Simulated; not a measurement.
## Band gap of SnS2 (2H monolayer) from density functionals to GW

Aim: the gap of SnS2 (2H monolayer) at several levels of theory on one structure, with the time that each takes.

Program: an electronic-structure code. Level of theory: density functionals, hybrids and G0W0, plane waves, PAW. Results are calculated unless marked as measured.

### 1. Set-up

The cell holds 3 atoms: 1 Sn and 2 S. Its edges and angles: a = 3.614 Å, b = 3.614 Å, c = 29.700 Å, α = 90.0°, β = 90.0°, γ = 120.0°. Vacuum lies along c.

The structure was relaxed with PBE. The runs that relaxed it are not among those shown. The Coulomb interaction is cut off across the vacuum.

The logs state that the PAW files were generated under PBE.

### 2. PBE on the 6×6×1 mesh

Levels along a band path and on the mesh show where this functional puts the band edges.

This step: DFT, PBE, plane waves, PAW; PAW set soft_1.

Contents of input.yaml:

```yaml
crystal:
  lattice:
    - [3.614401902, 0.0, 0.0]
    - [-1.807200951, 3.1301638666, 0.0]
    - [0.0, 0.0, 29.7]
  atoms:
    - { symbol: Sn, position: [0.3333333333, 0.6666666667, 0.5] }
    - { symbol: S, position: [0.6666666667, 0.3333333333, 0.5544052191] }
    - { symbol: S, position: [0.6666666667, 0.3333333333, 0.4455947809] }
  periodic: [true, true, false]
kpoints:
  mp_grid: { grid: [6, 6, 1] }
  band_path:
    path:
      - [0, 0, 0]
      - [0.5, 0, 0]
      - [0.3333333333333, 0.3333333333333, 0]
      - [0, 0, 0]
    npoints: 10
hamiltonian:
  xc: pbe
  pseudopotentials: { kind: paw, paw: { folder: soft_1 } }
scf:
  occupations: { method: fermi_dirac, width: 0.02 }
  n_extra_bands: 5
output:
  eigenvalues: true
  forces: true
  stress: true
  write_density: true
  write_potential: true
  elf: true
  volumetric_format: npy
```

On the command line:

```console
dft run input.yaml --threads 4 --pin off --max-ram 17510MiB --backend cpu --events-out ev --progress --plain --runs-dir out
```

Numbers of over 12 decimals in the logs are rounded to 6 here.

The log of the run:

```text
scf.n_extra_bands = 5 over 13 filled bands (N_el = 26.0): the run solves 18 bands
Engine: dft, aarch64-unknown-linux-gnu
Pseudopotentials: kind: paw
Pseudopotential: Sn, paw, valence charge 14, recommended cutoff 420 eV (normal), soft_1/Sn.paw
Pseudopotential: S, paw, valence charge 6, recommended cutoff 420 eV (normal), soft_1/S.paw
Functional definition: PBE
  parameter kappa = 0.804
  parameter beta = 0.066725
  exchange = pbe_x(kappa = kappa, mu = beta*pi^2/3)
  correlation = pbe_c(beta = beta)
Crystal: 3 atoms, lattice volume = 336.016 Å³
Basis set: ecut = 420 eV, 6435 PW (Γ), exchange–correlation on 50×50×400 points (8 copies of the dense FFT grid, shifted against one another)
Bands: 18, of which v1, the nominal top of the filled ones, is band 13 counted from 1 (12 counted from 0)
Symmetry: 12 space group operations
Space group: P-6m2 (ITA 187), of the structure as read, at distance tolerance 7.0e-5 Å
k-points: 7 of 36 (time reversal used)
Non-local potential: Sn, projectors of the file, l = 0: 2, l = 1: 2, l = 2: 2, l = 3: 1
Non-local potential: S, projectors of the file, l = 0: 2, l = 1: 2, l = 2: 1
PAW form: soft (Blöchl's): semilocal exchange-correlation on the pseudo side does not see the compensation charge
PAW one-centre angular grid: Sn, 590 points (default); XC on 64 Gauss nodes
PAW one-centre angular grid: S, 110 points (default); XC on 64 Gauss nodes
Initial density: superposition of atomic densities (neutral atoms: chi_scale 0, normalization atom)
Initial wavefunctions: pseudopotential atomic-orbital guess
Functional: x = pbe(κ = 0.804, μ = 0.219515), c = pbe(β = 0.066725)
SCF iter   1: F=—  HF=-7829.341204 eV  |F-HF|=—  |Δ(HF+E_count)|=         —  Δρ=1.88e-2  dr2=2.28e0  ethr=3.10e-3  ⟨swp⟩=19.3  Hψ=1419  notcnv=0
preconditioner: auto → none  [insulator: Δε(μ)=1.311 eV  Ē_g=15.742 eV  σ=0.020 eV  W_gap=1.00  n_scr=16 (ndim 8)  ℏωp=10.3 eV  f_vac=0.756  D(μ)=0.00/eV (n_scr^D=0)  ε∞_Penn≈1.4]
SCF iter   2: F=—  HF=-7828.887835 eV  |F-HF|=—  |Δ(HF+E_count)|=   4.53e-1  Δρ=1.01e-2  dr2=8.55e-1  ethr=3.10e-3  ⟨swp⟩=5.3  Hψ=430  notcnv=0  defer=7
SCF iter   3: F=—  HF=-7828.699346 eV  |F-HF|=—  |Δ(HF+E_count)|=   1.88e-1  Δρ=4.77e-3  dr2=8.28e-2  ethr=3.10e-3  ⟨swp⟩=4.4  Hψ=282  notcnv=0  defer=6
SCF iter   4: F=—  HF=-7828.688779 eV  |F-HF|=—  |Δ(HF+E_count)|=   1.06e-2  Δρ=1.93e-3  dr2=7.88e-3  ethr=3.18e-4  ⟨swp⟩=4.1  Hψ=282  notcnv=0  defer=6
SCF iter   5: F=—  HF=-7828.689289 eV  |F-HF|=—  |Δ(HF+E_count)|=   5.10e-4  Δρ=2.54e-4  dr2=1.93e-4  ethr=3.03e-5  ⟨swp⟩=3.4  Hψ=248  notcnv=0  defer=6
SCF iter   6: F=—  HF=-7828.689327 eV  |F-HF|=—  |Δ(HF+E_count)|=   3.80e-5  Δρ=5.97e-5  dr2=1.40e-5  ethr=7.42e-7  ⟨swp⟩=3.3  Hψ=260  notcnv=0  defer=6
SCF iter   7: F=—  HF=-7828.689356 eV  |F-HF|=—  |Δ(HF+E_count)|=   2.93e-5  Δρ=1.54e-5  dr2=1.18e-6  ethr=5.37e-8  ⟨swp⟩=3.4  Hψ=289  notcnv=0  defer=6
SCF iter   8: F=—  HF=-7828.689356 eV  |F-HF|=—  |Δ(HF+E_count)|=   2.15e-7  Δρ=6.73e-6  dr2=2.26e-7  ethr=4.55e-9  ⟨swp⟩=3.1  Hψ=229  notcnv=0  defer=6
SCF iter   9: F=-7828.689356 eV  HF=-7828.689356 eV  |F-HF|=6.07e-9  |Δ(HF+E_count)|=   5.94e-8  Δρ=1.15e-6  dr2=7.77e-9  ethr=3.85e-10  ⟨swp⟩=26.4  Hψ=1450  notcnv=0
SCF 1 converged in 9 iterations: F = -7828.689356 eV  dr2 = 7.77e-9
[...]
NSCF: frozen V_eff on 31 k-points
SCF converged after 9 iterations
Free energy (F): -7828.689356 eV
Harris-Foulkes:  -7828.689356 eV  (|F-HF|=6.07e-9)
Internal energy: -7828.689356 eV  (E = F + TS)
E sigma→0 (E₀):  -7828.689356 eV
Fermi energy:    -6.034174 eV
--- Per-component energies (eV) ---
  E_band       = -461.501150
  E_kinetic    = 377.320549
  E_local      = -33893.566974  (includes V_loc(G=0)·N_el)
  E_nonlocal   = 214.194384
  E_hartree    = 16714.657498
  E_xc         = -301.353660
  E_vxc        = -242.723482  (∫ρ·V_xc dr)
  E_paw        = -5588.718758  (= ΣΔE_a)
  E_vpaw       = -346.033857  (= ΣTr[D̂ρ^β])
  E_aug_tail   = 0.000295  (compensation charges beyond the density's cutoff)
  E_ewald      = 14648.777310
  E_smearing   = -0.000000  (= −TS)
  E_closure    = -0.000000  (closes the sum)
  Σ components = -7828.689356   (vs F -7828.689356, Δ=0.00e0)
--- Forces (eV/Å), atoms counted from 1 ---
  atom   1  Sn     0.00000000    -0.00000000     0.00000000
  atom   2  S      0.00000000     0.00000000     0.00005881
  atom   3  S      0.00000000     0.00000000    -0.00005881
  max |Σ_I F_I| component: 5.09e-17 eV/Å
--- 2D stress c σ (N/m, compression-positive) ---
        0.048792      -0.000000       0.000000
        0.000000       0.048792       0.000000
        0.000000       0.000000       0.000000
  P = ½ c Tr σ = 0.0488 N/m
--- Band table (eV; the first three rows and the last of 7) ---
  k-point 0: bands = [... 9 lower, -7.1877, -7.1877, -6.4198, -6.4198, -5.3253, -1.8456 (-1.8456°), -1.3831, -1.3831, ... 1 higher]
  k-point 1: bands = [... 9 lower, -7.9866, -7.6377, -7.3004, -6.5919, -4.5088, -2.3376, -0.9194 (-0.9194°), -0.8854, ... 1 higher]
  k-point 2: bands = [... 9 lower, -9.5598, -8.3467, -6.9975, -6.8996, -5.0883, -3.1913, -1.1197, -0.6485, ... 1 higher]
  k-point 6: bands = [... 9 lower, -9.9405, -9.5537, -8.5721, -6.5713, -4.8018, -3.4637, 0.2684, 0.5325, ... 1 higher]
  ° read free of the cell's end (the report's vacuum.weakly_bound_levels)
```

Run time: 3.8 s. Hardware: 4 threads of Arm Neoverse V1, shared host; peak memory 0.54 GiB.

The column dr2 measures how far the density is from self-consistency, as an energy; F and HF (Harris–Foulkes) agree once it is small.

Numbers from this step:

```yaml
filled_bands: 13
gap: 0.7794 eV
valence_top_at: Γ
conduction_bottom_at: M
least_direct_gap: 1.065 eV
cell_height: 29.70 Å
thickness_between_outer_atoms: 3.232 Å
ionisation_potential_top_face: 6.420 eV
electron_affinity_top_face: 5.640 eV
```

Over mesh and path the gap is 0.779 eV, from k = Γ to k = (0.500, 0.000, 0.000). The least direct gap found is 1.065 eV, at k = (0.500, 0.000, 0.000).

### 3. PBE+SOC on the 9×9×1 mesh

This run has two-component orbitals with spin-orbit coupling.

This step: DFT, PBE with spin-orbit coupling, plane waves, PAW; PAW set soft_1.

Edit input.yaml of step 2 so:

```diff
@@ -11,3 +11,3 @@
 kpoints:
-  mp_grid: { grid: [6, 6, 1] }
+  mp_grid: { grid: [9, 9, 1] }
   band_path:
@@ -21,6 +21,9 @@
   xc: pbe
-  pseudopotentials: { kind: paw, paw: { folder: soft_1 } }
+  pseudopotentials: { kind: paw_fr, paw: { folder: soft_1 } }
 scf:
   occupations: { method: fermi_dirac, width: 0.02 }
-  n_extra_bands: 5
+  n_extra_bands: 10
+magnetization:
+  noncollinear: true
+  spin_orbit: true
 output:
```

The log of the run:

```text
[...]
non-collinear run that drives no moment, with spin-orbit: no starting moment large enough to seed its density (crystal.atoms[].spin), no starting occupations that ask for one, no magnetisation constraint and no magnetic field, so the semilocal B_xc is pinned to zero
Crystal: 3 atoms, lattice volume = 336.016 Å³
Basis set: ecut = 420 eV, 6435 PW (Γ), exchange–correlation on 50×50×400 points (8 copies of the dense FFT grid, shifted against one another)
Bands: 36, of which v1, the nominal top of the filled ones, is band 26 counted from 1 (25 counted from 0)
Symmetry: 12 space group operations + 12 with time reversal
[...]
k-points: 12 of 81 (time reversal used)
Projection manifold: j_resolved (fully-relativistic pseudo-atomic orbitals)
[...]
atom   1  Sn     0.00000000    -0.00000000     0.00000000
  atom   2  S      0.00000000     0.00000000    -0.00371120
  atom   3  S      0.00000000     0.00000000     0.00371120
  max |Σ_I F_I| component: 6.01e-17 eV/Å
--- 2D stress c σ (N/m, compression-positive) ---
       -0.010215       0.000000       0.000000
        0.000000      -0.010215       0.000000
        0.000000       0.000000       0.000000
  P = ½ c Tr σ = -0.0102 N/m
--- Band table (eV; the first three rows and the last of 12) ---
  k-point 0: bands = [... 22 lower, -6.4597, -6.4597, -6.3896, -6.3896, -5.3211, -5.3211, -1.9986 (-1.9986°), -1.9986 (-1.9986°), ... 6 higher]
  k-point 1: bands = [... 22 lower, -6.9868, -6.9868, -6.5046, -6.5046, -4.7311, -4.7311, -2.0352, -2.0352, ... 6 higher]
  k-point 2: bands = [... 22 lower, -7.2945, -7.2945, -6.7008, -6.7008, -4.5448, -4.5448, -2.6800, -2.6800, ... 6 higher]
  k-point 11: bands = [... 22 lower, -8.5912, -8.5577, -6.5774, -6.5720, -4.8218, -4.7792, -3.5354, -3.4047, ... 6 higher]
  ° read free of the cell's end (the report's vacuum.weakly_bound_levels)
[key lines of the parts left out:]
SCF converged after 8 iterations
Magnetization: |M| = 0.0000 μB,  M = (+0.0000, +0.0000, +0.0000) μB
Free energy (F): -7830.848093 eV
Fermi energy:    -5.995661 eV
```

Run time: 32 s. Hardware: 4 threads; peak memory 1.2 GiB.

Numbers from this step:

* filled bands: 26
* gap: 0.7519 eV
* valence top at: Γ
* conduction bottom at: M
* least direct gap: 1.068 eV
* cell height: 29.70 Å
* thickness between outer atoms: 3.232 Å
* ionisation potential (top face): 6.390 eV
* electron affinity (top face): 5.638 eV

Over mesh and path the gap is 0.752 eV, from k = Γ to k = (0.500, 0.000, 0.000). The least direct gap found is 1.068 eV, at k = Γ. On the 9×9×1 mesh alone the same run gives 0.823 eV, so that mesh misses an edge of PBE+SOC: 0.823 − 0.752 = +0.071 eV. PBE+SOC against PBE: 0.752 − 0.779 = −0.027 eV. The runs also differ in mesh (6×6×1 and 9×9×1), so how much of this comes from spin-orbit coupling alone is not known. The program's warnings for this run: xc potential rough in thin density.

### 4. HSE06 on the 6×6×1 mesh

HSE06 mixes in a quarter of exact exchange at short range.

This step: DFT, HSE06, plane waves, PAW; PAW set soft_1.

Contents of input.yaml:

```yaml
crystal:
  lattice:
    - [3.614401902, 0.0, 0.0]
    - [-1.807200951, 3.1301638666, 0.0]
    - [0.0, 0.0, 29.7]
  atoms:
    - { symbol: Sn, position: [0.3333333333, 0.6666666667, 0.5] }
    - { symbol: S, position: [0.6666666667, 0.3333333333, 0.5544052191] }
    - { symbol: S, position: [0.6666666667, 0.3333333333, 0.4455947809] }
  periodic: [true, true, false]
kpoints:
  mp_grid: { grid: [6, 6, 1] }
  band_path:
    path: [[0.0, 0.0, 0.0], [0.5, 0.0, 0.0], [0.3333333333, 0.3333333333, 0.0]]
    npoints: 1
hamiltonian:
  xc: hse06
  pseudopotentials: { kind: paw, paw: { folder: soft_1 } }
scf:
  occupations: { method: fixed }
  n_extra_bands: 5
  convergence: { dr2_threshold: 1.0e-10 }
output:
  eigenvalues: true
  write_density: true
  write_potential: true
  elf: true
  volumetric_format: npy
```

The log of the run:

```text
[...]
davidson cushion auto → on  (no smearing: the cushion is to keep the highest requested band from converging to the state above it; pin scf.eigensolver.cushion to override)
Crystal: 3 atoms, lattice volume = 336.016 Å³
Basis set: ecut = 420 eV, 6435 PW (Γ)
Bands: 18, of which v1, the nominal top of the filled ones, is band 13 counted from 1 (12 counted from 0)
Symmetry: 12 space group operations
[...]
k-points: 7 of 36 (time reversal used)
[...]
k-point 0: bands = [... 9 lower, -7.8485, -7.8485, -6.9926, -6.9926, -5.1552, -1.4918, -0.9717, -0.9717, ... 1 higher]
  k-point 1: bands = [... 9 lower, -8.7654, -8.3378, -7.9880, -7.1832, -4.2844, -2.0183, -0.4634, -0.4424, ... 1 higher]
  k-point 2: bands = [... 9 lower, -10.4491, -9.1169, -7.7177, -7.5246, -4.8932, -2.9507, -0.7158, -0.1219, ... 1 higher]
  k-point 6: bands = [... 9 lower, -10.8625, -10.4923, -9.3570, -7.2604, -4.5558, -3.2014, 0.8577, 1.1076, ... 1 higher]
  the weakly bound empty levels are not read free of the cell's end (exact_exchange)
[key lines of the parts left out:]
Free energy (F): -7833.758216 eV
Fermi energy:    -6.992646 eV
```

Run time: 50 s. Hardware: 4 threads; peak memory 4.1 GiB.

Numbers from this step:

```yaml
gap: 1.508 eV
valence_top_at: Γ
conduction_bottom_at: M
least_direct_gap: 1.837 eV
ionisation_potential_top_face: 6.993 eV
electron_affinity_top_face: 5.485 eV
exact_exchange_fraction: 0.25
```

Over mesh and listed points the gap is 1.508 eV, from k = Γ to k = (0.500, 0.000, 0.000). The least direct gap found is 1.837 eV, at k = Γ. HSE06 against PBE: 1.508 − 0.779 = +0.729 eV, with the same mesh, files and cutoff, and both edges at the same k points. The program's warnings for this run: xc potential rough in thin density.

### 5. PBE0 on the 6×6×1 mesh

PBE0 mixes in a quarter of exact exchange at all distances.

This step: DFT, PBE0, plane waves, PAW; PAW set soft_1.

Edit input.yaml of step 4 so:

```diff
@@ -16,3 +16,3 @@
 hamiltonian:
-  xc: hse06
+  xc: pbe0
   pseudopotentials: { kind: paw, paw: { folder: soft_1 } }
@@ -21,8 +21,3 @@
   n_extra_bands: 5
-  convergence: { dr2_threshold: 1.0e-10 }
 output:
   eigenvalues: true
-  write_density: true
-  write_potential: true
-  elf: true
-  volumetric_format: npy
```

The log of the run:

```text
[...]
Crystal: 3 atoms, lattice volume = 336.016 Å³
Basis set: ecut = 420 eV, 6435 PW (Γ)
Bands: 18, of which v1, the nominal top of the filled ones, is band 13 counted from 1 (12 counted from 0)
Symmetry: 12 space group operations
[...]
k-points: 7 of 36 (time reversal used)
[...]
k-point 0: bands = [... 9 lower, -8.2037, -8.2037, -7.3610, -7.3610, -4.8409, -1.1555, -0.6070, -0.6070, ... 1 higher]
  k-point 1: bands = [... 9 lower, -9.1550, -8.7003, -8.3757, -7.5532, -3.9453, -1.6623, -0.1203, -0.0691, ... 1 higher]
  k-point 2: bands = [... 9 lower, -10.8532, -9.4907, -8.1041, -7.8960, -4.5513, -2.5962, -0.3560, 0.2581, ... 1 higher]
  k-point 6: bands = [... 9 lower, -11.2676, -10.8885, -9.7556, -7.6415, -4.1940, -2.8450, 1.2440, 1.4851, ... 1 higher]
  the weakly bound empty levels are not read free of the cell's end (exact_exchange)
[key lines of the parts left out:]
Free energy (F): -7833.392323 eV
Fermi energy:    -7.360956 eV
```

Wall time 48 s (4 threads); peak memory 4.1 GiB; 2.9 min of CPU time.

This step gave:

| Quantity | Value |
| --- | --- |
| gap | 2.214 eV |
| valence top at | Γ |
| conduction bottom at | M |
| least direct gap | 2.520 eV |
| ionisation potential (top face) | 7.361 eV |
| electron affinity (top face) | 5.147 eV |
| exact-exchange fraction | 0.25 |

Over mesh and listed points the gap is 2.214 eV, from k = Γ to k = (0.500, 0.000, 0.000). The least direct gap found is 2.520 eV, at k = Γ. PBE0 against HSE06: 2.214 − 1.508 = +0.706 eV, with the same mesh, files and cutoff, and both edges at the same k points.

### 6. G0W0@PBE, 6×6×1 mesh, 651 empty bands, screening to 90 eV, PAW set soft_1 files

G0W0 replaces the xc potential by a self-energy built once from the orbitals of the start. Levels are corrected in the window of bands that the input names, at points of the mesh.

This step: G0W0 on PBE, plane waves, PAW; PAW set soft_1.

Edit input.yaml of step 5 so:

```diff
@@ -12,7 +12,4 @@
   mp_grid: { grid: [6, 6, 1] }
-  band_path:
-    path: [[0.0, 0.0, 0.0], [0.5, 0.0, 0.0], [0.3333333333, 0.3333333333, 0.0]]
-    npoints: 1
 hamiltonian:
-  xc: pbe0
+  xc: pbe
   pseudopotentials: { kind: paw, paw: { folder: soft_1 } }
@@ -20,4 +17,8 @@
   occupations: { method: fixed }
-  n_extra_bands: 5
-output:
-  eigenvalues: true
+  convergence: { dr2_threshold: 1.0e-10 }
+gw:
+  n_empty_bands: 651
+  ecut_chi: 90.0
+  qp_bands: [v2, c2]
+  qp_kpoints: band_edges
+  screening: { model: contour_deformation }
```

The log of the run:

```text
[...]
Crystal: 3 atoms, lattice volume = 336.016 Å³
Basis set: ecut = 420 eV, 6435 PW (Γ)
Bands: 17, of which v1, the nominal top of the filled ones, is band 13 counted from 1 (12 counted from 0)
Symmetry: 12 space group operations
[...]
k-points: 7 of 36 (time reversal used)
[...]
1    15     -2.3374    -7.8843    -4.0716   -12.5010  0.7476    -1.7865    -1.7923  root
[...]
6    12     -8.5719   -16.9960     2.4582   -13.9004  0.6588    -9.2125    -9.2093  root
     6    13     -6.5712   -18.0599     2.1008   -15.2609  0.7044    -7.2890    -7.2694  root
     6    14     -4.8016   -11.1858    -3.1993   -15.0678  0.7284    -4.1041    -4.1188  root
     6    15     -3.4635    -8.0401    -3.6891   -12.2740  0.7359    -2.9079    -2.9188  root
[key lines of the parts left out:]
SCF converged after 11 iterations
Free energy (F): -7828.689361 eV
Fermi energy:    -6.419656 eV
```

Run time: 10 min. Hardware: 4 threads; peak memory 7.5 GiB; 40 min of CPU time.

Numbers from this step:

```yaml
bands_summed: 664
plane_waves_in_the_screening_matrix: 639
g0w0_gap_over_the_corrected_points: 1.963 eV
k_of_the_valence_top: 0, 0, 0
k_of_the_conduction_bottom: 0, -0.5, 0
starting_gap_on_the_mesh: 0.7794 eV
z_at_the_valence_top: 0.7086
z_at_the_conduction_bottom: 0.7382
least_direct_g0w0_gap_over_the_corrected_points: 2.234 eV
```

Over all 7 irreducible mesh points the G0W0 gap is 1.963 eV, from k = Γ to k = (0.000, -0.500, 0.000). The PBE gap of this run on the mesh is 0.779 eV. The two states that bound the G0W0 gap lie that far apart at the start, so the correction of the gap is 1.963 − 0.779 = +1.184 eV.

[end of part 1 of 2]

[Paths, hosts, dates, memory and timing lines, banners, echoed tables and standing remarks are left out of the program output.]

[Logs are printed without paths, hosts, clocks, repeated set-up lines and the standing remarks that a program may print on its own settings, such as how far it seeks lower states.]

[Runs of the session that timed out or met a known fault of the program may be left out.]

[Cells called generated may have been cut or substituted from an entry of the Crystallography Open Database or the Materials Project.]

[Hosts, paths, dates, database ids (printed as entryN), source tags and the programs' standing remarks are cut or masked in the printed files.]
